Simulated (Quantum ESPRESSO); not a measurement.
# 1T-PtSe2, 2 layers, AA stacking, stepped through the field along the normal, part 2 of 4

What law, if any, do the results for 1T-PtSe2, 2 layers, AA stacking follow against the field along the normal?

Quantum ESPRESSO 7.5; plane-wave DFT, PBE, GBRV ultrasoft pseudopotentials.

So far. Step 2 (Relaxing cell and ions of the reference):  The last row is no step: it is a fresh SCF in the final cell with a new plane-wave basis, +0 meV from the row before.

## Step 3: Ground state, 0 V/Å

The self-consistent run of this member.

Level of this step: plane-wave DFT, PBE, GBRV ultrasoft pseudopotentials (Quantum ESPRESSO 7.5).

File m0.scf.in:

```
&control
  prefix = 'm0.scf'
  outdir = './out'
  pseudo_dir = './pseudo'
  calculation = 'scf'
  tprnfor = .true.
  tefield = .true.
  dipfield = .true.
/
&system
  ibrav = 0
  nat = 6
  ntyp = 2
  ecutwfc = 40
  ecutrho = 200
  occupations = 'smearing'
  smearing = 'fd'
  degauss = 0.002
  edir = 3
  emaxpos = 0.97
  eopreg = 0.04
  eamp = 0.0
  nbnd = 34
/
&electrons
  conv_thr = 1e-09
  mixing_beta = 0.4
  electron_maxstep = 120
  mixing_mode = 'plain'
/
ATOMIC_SPECIES
  Se  78.9710  se_pbe_v1.uspp.F.UPF
  Pt  195.0840  pt_pbe_v1.4.uspp.F.UPF
CELL_PARAMETERS angstrom
  3.73643478600000 0.00000000000000 0.00000000000000
  -1.86821739300000 3.23584744400000 0.00000000000000
  0.00000000000000 0.00000000000000 24.73543559100000
ATOMIC_POSITIONS crystal
  Se  0.666666666700 0.333333333300 0.346494557100
  Pt  0.000000000000 0.000000000000 0.399834683400
  Se  0.333333333300 0.666666666700 0.451878771700
  Se  0.666666666700 0.333333333300 0.548121228300
  Pt  0.000000000000 0.000000000000 0.600165316600
  Se  0.333333333300 0.666666666700 0.653505442900
K_POINTS automatic
  12 12 1 0 0 0
```

Launch:

```console
$ OMP_NUM_THREADS=1 mpirun -n 4 pw.x -nk 4 -in m0.scf.in > m0.scf.out
```

The log of the run:

```text
[banner, memory and clock lines left out]
Program PWSCF v.7.5 starts
[citation notice left out]

[...]
bravais-lattice index     =            0
     lattice parameter (alat)  =       7.0608  a.u.
     unit-cell volume          =    2018.1880 (a.u.)^3
     number of atoms/cell      =            6
     number of atomic types    =            2
     number of electrons       =        56.00
     number of Kohn-Sham states=           34
     kinetic-energy cutoff     =      40.0000  Ry
     charge density cutoff     =     200.0000  Ry
     scf convergence threshold =      1.0E-09
     mixing beta               =       0.4000
     number of iterations used =            8  plain     mixing
     Exchange-correlation=  SLA  PW   PBX  PBC
                           (   1   4   3   4   0   0   0)

[...]
PseudoPot. # 1 for Se read from file:
     ./pseudo/se_pbe_v1.uspp.F.UPF
     Pseudo is Ultrasoft + core correction, Zval =  6.0
     Generated by new atomic code, or converted to UPF format
     Using radial grid of  877 points,  6 beta functions with:
                l(1) =   0
                l(2) =   0
                l(3) =   1
                l(4) =   1
                l(5) =   2
                l(6) =   2
     Q(r) pseudized with  8 coefficients,  rinner =    1.300   1.300   1.300
                                                       1.300   1.300

     PseudoPot. # 2 for Pt read from file:
     ./pseudo/pt_pbe_v1.4.uspp.F.UPF
     Pseudo is Ultrasoft + core correction, Zval = 16.0
     Generated by new atomic code, or converted to UPF format
     Using radial grid of  985 points,  6 beta functions with:
                l(1) =   0
                l(2) =   0
                l(3) =   1
                l(4) =   1
                l(5) =   2
                l(6) =   2
     Q(r) pseudized with  8 coefficients,  rinner =    1.300   1.300   1.300
                                                       1.300   1.300

     atomic species   valence    mass     pseudopotential
     Se                6.00    78.97100     Se( 1.00)
     Pt               16.00   195.08400     Pt( 1.00)

     No symmetry found

[...]
number of k points=    74  Fermi-Dirac smearing, width (Ry)=  0.0020
[...]
Dense  grid:    96319 G-vectors     FFT dimensions: (  32,  32, 216)

     Smooth grid:    69003 G-vectors     FFT dimensions: (  30,  30, 192)

     Initial potential from superposition of free atoms

     starting charge      54.9997, renormalised to      56.0000

     negative rho (up, down):  3.656E-01 0.000E+00

     Adding external electric field

     Computed dipole along edir(3) :
        Dipole                0.0000 Ry au,          0.0000 Debye
        Dipole field          0.0000 Ry au,

        Potential amp.       -0.0000 Ry
        Total length         44.8735 bohr

     Starting wfcs are   40 randomized atomic wfcs

     per-process dynamical memory:   149.4 Mb

     Self-consistent Calculation

     iteration #  1     ecut=    40.00 Ry     beta= 0.40
     Davidson diagonalization with overlap
     ethr =  1.00E-02,  avg # of iterations =  3.9

     negative rho (up, down):  3.422E-01 0.000E+00

     Adding external electric field

     Computed dipole along edir(3) :
        Dipole                0.0006 Ry au,          0.0015 Debye
        Dipole field          0.0000 Ry au,

        Potential amp.       -0.0003 Ry
        Total length         44.8735 bohr

     total energy              =    -594.50517879 Ry
     estimated scf accuracy    <       3.91875803 Ry

     iteration #  2     ecut=    40.00 Ry     beta= 0.40
[...]
negative rho (up, down):  3.453E-01 0.000E+00

[...]
Dipole               -0.0021 Ry au,         -0.0053 Debye
[...]
total energy              =    -595.57423497 Ry
     estimated scf accuracy    <       2.83729001 Ry

     iteration #  3     ecut=    40.00 Ry     beta= 0.40
[...]
negative rho (up, down):  3.444E-01 0.000E+00

[...]
Dipole                0.0045 Ry au,          0.0114 Debye
[...]
total energy              =    -595.91740843 Ry
     estimated scf accuracy    <       0.32270727 Ry

     iteration #  4     ecut=    40.00 Ry     beta= 0.40
[...]
negative rho (up, down):  3.408E-01 0.000E+00

[...]
Dipole               -0.0201 Ry au,         -0.0511 Debye
[...]
total energy              =    -595.95774693 Ry
     estimated scf accuracy    <       0.10486156 Ry

     iteration #  5     ecut=    40.00 Ry     beta= 0.40
[...]
negative rho (up, down):  3.394E-01 0.000E+00

[...]
Dipole                0.1429 Ry au,          0.3632 Debye
[...]
total energy              =    -595.96312487 Ry
     estimated scf accuracy    <       0.01038412 Ry

     iteration #  6     ecut=    40.00 Ry     beta= 0.40
[...]
negative rho (up, down):  3.387E-01 0.000E+00

[...]
Dipole               -0.0037 Ry au,         -0.0094 Debye
[...]
total energy              =    -595.95751114 Ry
     estimated scf accuracy    <       0.17193719 Ry

[...]
iteration # 12     ecut=    40.00 Ry     beta= 0.40
[...]
negative rho (up, down):  3.389E-01 0.000E+00

[...]
Dipole                0.0000 Ry au,          0.0000 Debye
[...]
total energy              =    -595.96563560 Ry
     estimated scf accuracy    <       0.00000006 Ry

     iteration # 13     ecut=    40.00 Ry     beta= 0.40
[...]
negative rho (up, down):  3.389E-01 0.000E+00

[...]
Dipole               -0.0000 Ry au,         -0.0000 Debye
[...]
total energy              =    -595.96563562 Ry
     estimated scf accuracy    <       0.00000001 Ry

     iteration # 14     ecut=    40.00 Ry     beta= 0.40
[...]
negative rho (up, down):  3.389E-01 0.000E+00

[...]
Dipole                0.0000 Ry au,          0.0000 Debye
[...]
total energy              =    -595.96563562 Ry
     estimated scf accuracy    <          3.4E-09 Ry

     iteration # 15     ecut=    40.00 Ry     beta= 0.40
[...]
negative rho (up, down):  3.389E-01 0.000E+00

[...]
Dipole               -0.0000 Ry au,         -0.0001 Debye
[...]
End of self-consistent calculation

          k = 0.0000 0.0000 0.0000 (  8645 PWs)   bands (ev):

   -52.0149 -52.0149 -52.0149 -52.0149 -51.9533 -51.9533 -13.6585 -13.1899
   -11.8475 -11.2377  -4.9278  -4.4357  -4.4357  -4.3959  -4.3959  -3.9114
    -2.1470  -2.1470  -2.1271  -2.1271  -0.8751  -0.4514  -0.2949   0.4214
     0.4214   0.7276   0.7276   1.3686   3.3288   3.3288   3.8436   3.8436
     5.3544   5.6174

          k = 0.0000 0.0962 0.0000 (  8557 PWs)   bands (ev):

   -52.0156 -52.0156 -52.0150 -52.0150 -51.9532 -51.9531 -13.5847 -13.1171
   -11.8379 -11.2575  -4.8948  -4.4460  -4.3942  -4.3878  -4.3474  -3.8231
    -2.2693  -2.2235  -2.2136  -2.1771  -0.9449  -0.7790  -0.2947   0.3418
     0.4226   0.6275   0.7374   1.6210   2.9157   3.1999   3.3608   3.7618
     5.5962   5.8269

[...]
the Fermi energy is     1.7492 ev

!    total energy              =    -595.96563562 Ry
     estimated scf accuracy    <          6.4E-10 Ry
     smearing contrib. (-TS)   =      -0.00001945 Ry
     internal energy E=F+TS    =    -595.96561617 Ry

     The total energy is F=E-TS. E is the sum of the following terms:
     one-electron contribution =   -2951.20793828 Ry
     hartree contribution      =    1487.14386056 Ry
     xc contribution           =    -232.56315965 Ry
     ewald contribution        =    1100.66162120 Ry
     electric field correction =       0.00000000 Ry

     convergence has been achieved in  15 iterations

     negative rho (up, down):  3.389E-01 0.000E+00

     Forces acting on atoms (cartesian axes, Ry/au):

     atom    1 type  1   force =     0.00000005   -0.00000001   -0.00427635
     atom    2 type  2   force =    -0.00000002    0.00000008   -0.00419898
     atom    3 type  1   force =     0.00000003    0.00000000   -0.00175327
     atom    4 type  1   force =     0.00000004    0.00000004    0.00175334
     atom    5 type  2   force =    -0.00000014   -0.00000012    0.00419795
     atom    6 type  1   force =     0.00000004    0.00000001    0.00427731

     Total force =     0.008831     Total SCF correction =     0.000160

[...]
```

Run time: 3 min. Hardware: 4 MPI ranks of Arm Neoverse V1, shared host; peak memory 0.81 GiB.

This step gave:

- free energy: -8108.5256 eV
- energy at zero smearing: -8108.5254 eV
- Fermi energy: 1.749 eV
- dipole along the normal: -2.08e-5 e·Å
- valence top, on the run's zero: 1.621 eV
- conduction bottom, on the run's zero: 1.875 eV
- gap by band count: 0.2540 eV

## Step 4: Potential by pp.x, 0 V/Å

plot_num = 11 writes the bare and Hartree potential, from which vacuum levels or, in a crystal, the mean potential are read.

File m0.pot.in:

```
&inputpp
  prefix = 'm0.scf'
  outdir = './out'
  filplot = 'm0.pot.dat'
  plot_num = 11
/
```

Launch:

```console
$ OMP_NUM_THREADS=1 mpirun -n 4 pp.x -in m0.pot.in > m0.pot.out
```

The log of the run:

```text
[banner, memory and clock lines left out]
Program POST-PROC v.7.5 starts

          URL

     ./out/m0.scf.save/

     IMPORTANT: XC functional enforced from input :
     Exchange-correlation= PBE
                           (   1   4   3   4   0   0   0)
     Any further DFT definition will be discarded
     Please, verify this is what you really want

     negative rho (up, down):  3.389E-01 0.000E+00

     Adding external electric field

     Computed dipole along edir(3) :
        Dipole               -0.0000 Ry au,         -0.0001 Debye
        Dipole field         -0.0000 Ry au,

        Potential amp.        0.0000 Ry
        Total length         44.8735 bohr

     Calling punch_plot, plot_num =  11

     Adding external electric field

     Computed dipole along edir(3) :
        Dipole               -0.0000 Ry au,         -0.0001 Debye
        Dipole field         -0.0000 Ry au,

        Potential amp.        0.0000 Ry
        Total length         44.8735 bohr

     Writing data to file  m0.pot.dat
     Message from routine chdens:
     namelist plot not found or invalid, exiting
```

It took 1.1 s on 4 MPI ranks; peak memory 0.11 GiB.

This step gave:

```
slope of the potential above                                          : 6.12e-5 eV/Å
upper vacuum line continued to the top atoms, over the valence top    : 4.826 eV
slope of the potential below                                          : -4.86e-5 eV/Å
lower vacuum line continued to the bottom atoms, over the valence top : 4.826 eV
vacuum level at the upper face over the valence top of the mesh       : 4.826 eV
vacuum level at the lower face over the valence top of the mesh       : 4.826 eV
```

The potential energy, planar mean oscillates, so the rows of the table below give means over windows of 1 Å about each position, cut where the curve ends. Its maxima inside the range that stand out by 2 % of the span (Å: eV): 9.2: -8.29, 10.5: -9.08, 12.4: 2.20, 14.2: -9.08, 15.6: -8.29. Its minima: 8.6: -12.7, 9.8: -13.7, 11.1: -12.9, 13.6: -12.9, 14.9: -13.7, 16.1: -12.7.

Electrostatic potential energy of an electron, with the sawtooth; zero at the highest filled level of the SCF mesh. Table of potential energy, planar mean by z; means over each step:

```
z (Å)  potential energy, planar mean (eV)
    0                                4.83
    1                                4.83
    2                                4.83
    3                                4.83
    4                                4.83
    5                                4.82
    6                                4.79
    7                                4.20
    8                               -3.83
    9                               -10.4
   10                               -12.4
   11                               -11.0
   12                              -0.968
   13                               -4.39
   14                               -10.9
   15                               -12.1
   16                               -10.6
   17                              -0.112
   18                                4.54
   19                                4.81
   20                                4.83
   21                                4.83
   22                                4.83
   23                                4.83
   24                                4.83
```

[end of part 2 of 4]

[Logs are printed without paths, hosts, clocks, repeated set-up lines and the standing remarks that a program may print on its own settings, such as how far it seeks lower states.]

[Hosts, paths, dates, database ids (printed as entryN), source tags and the programs' standing remarks are cut or masked in the printed files.]

[Maps of the electrostatic potential energy from the unnamed code leave out the sawtooth potential of an applied field or a dipole correction, so their vacuum need not be flat; planar profiles and work functions include it.]
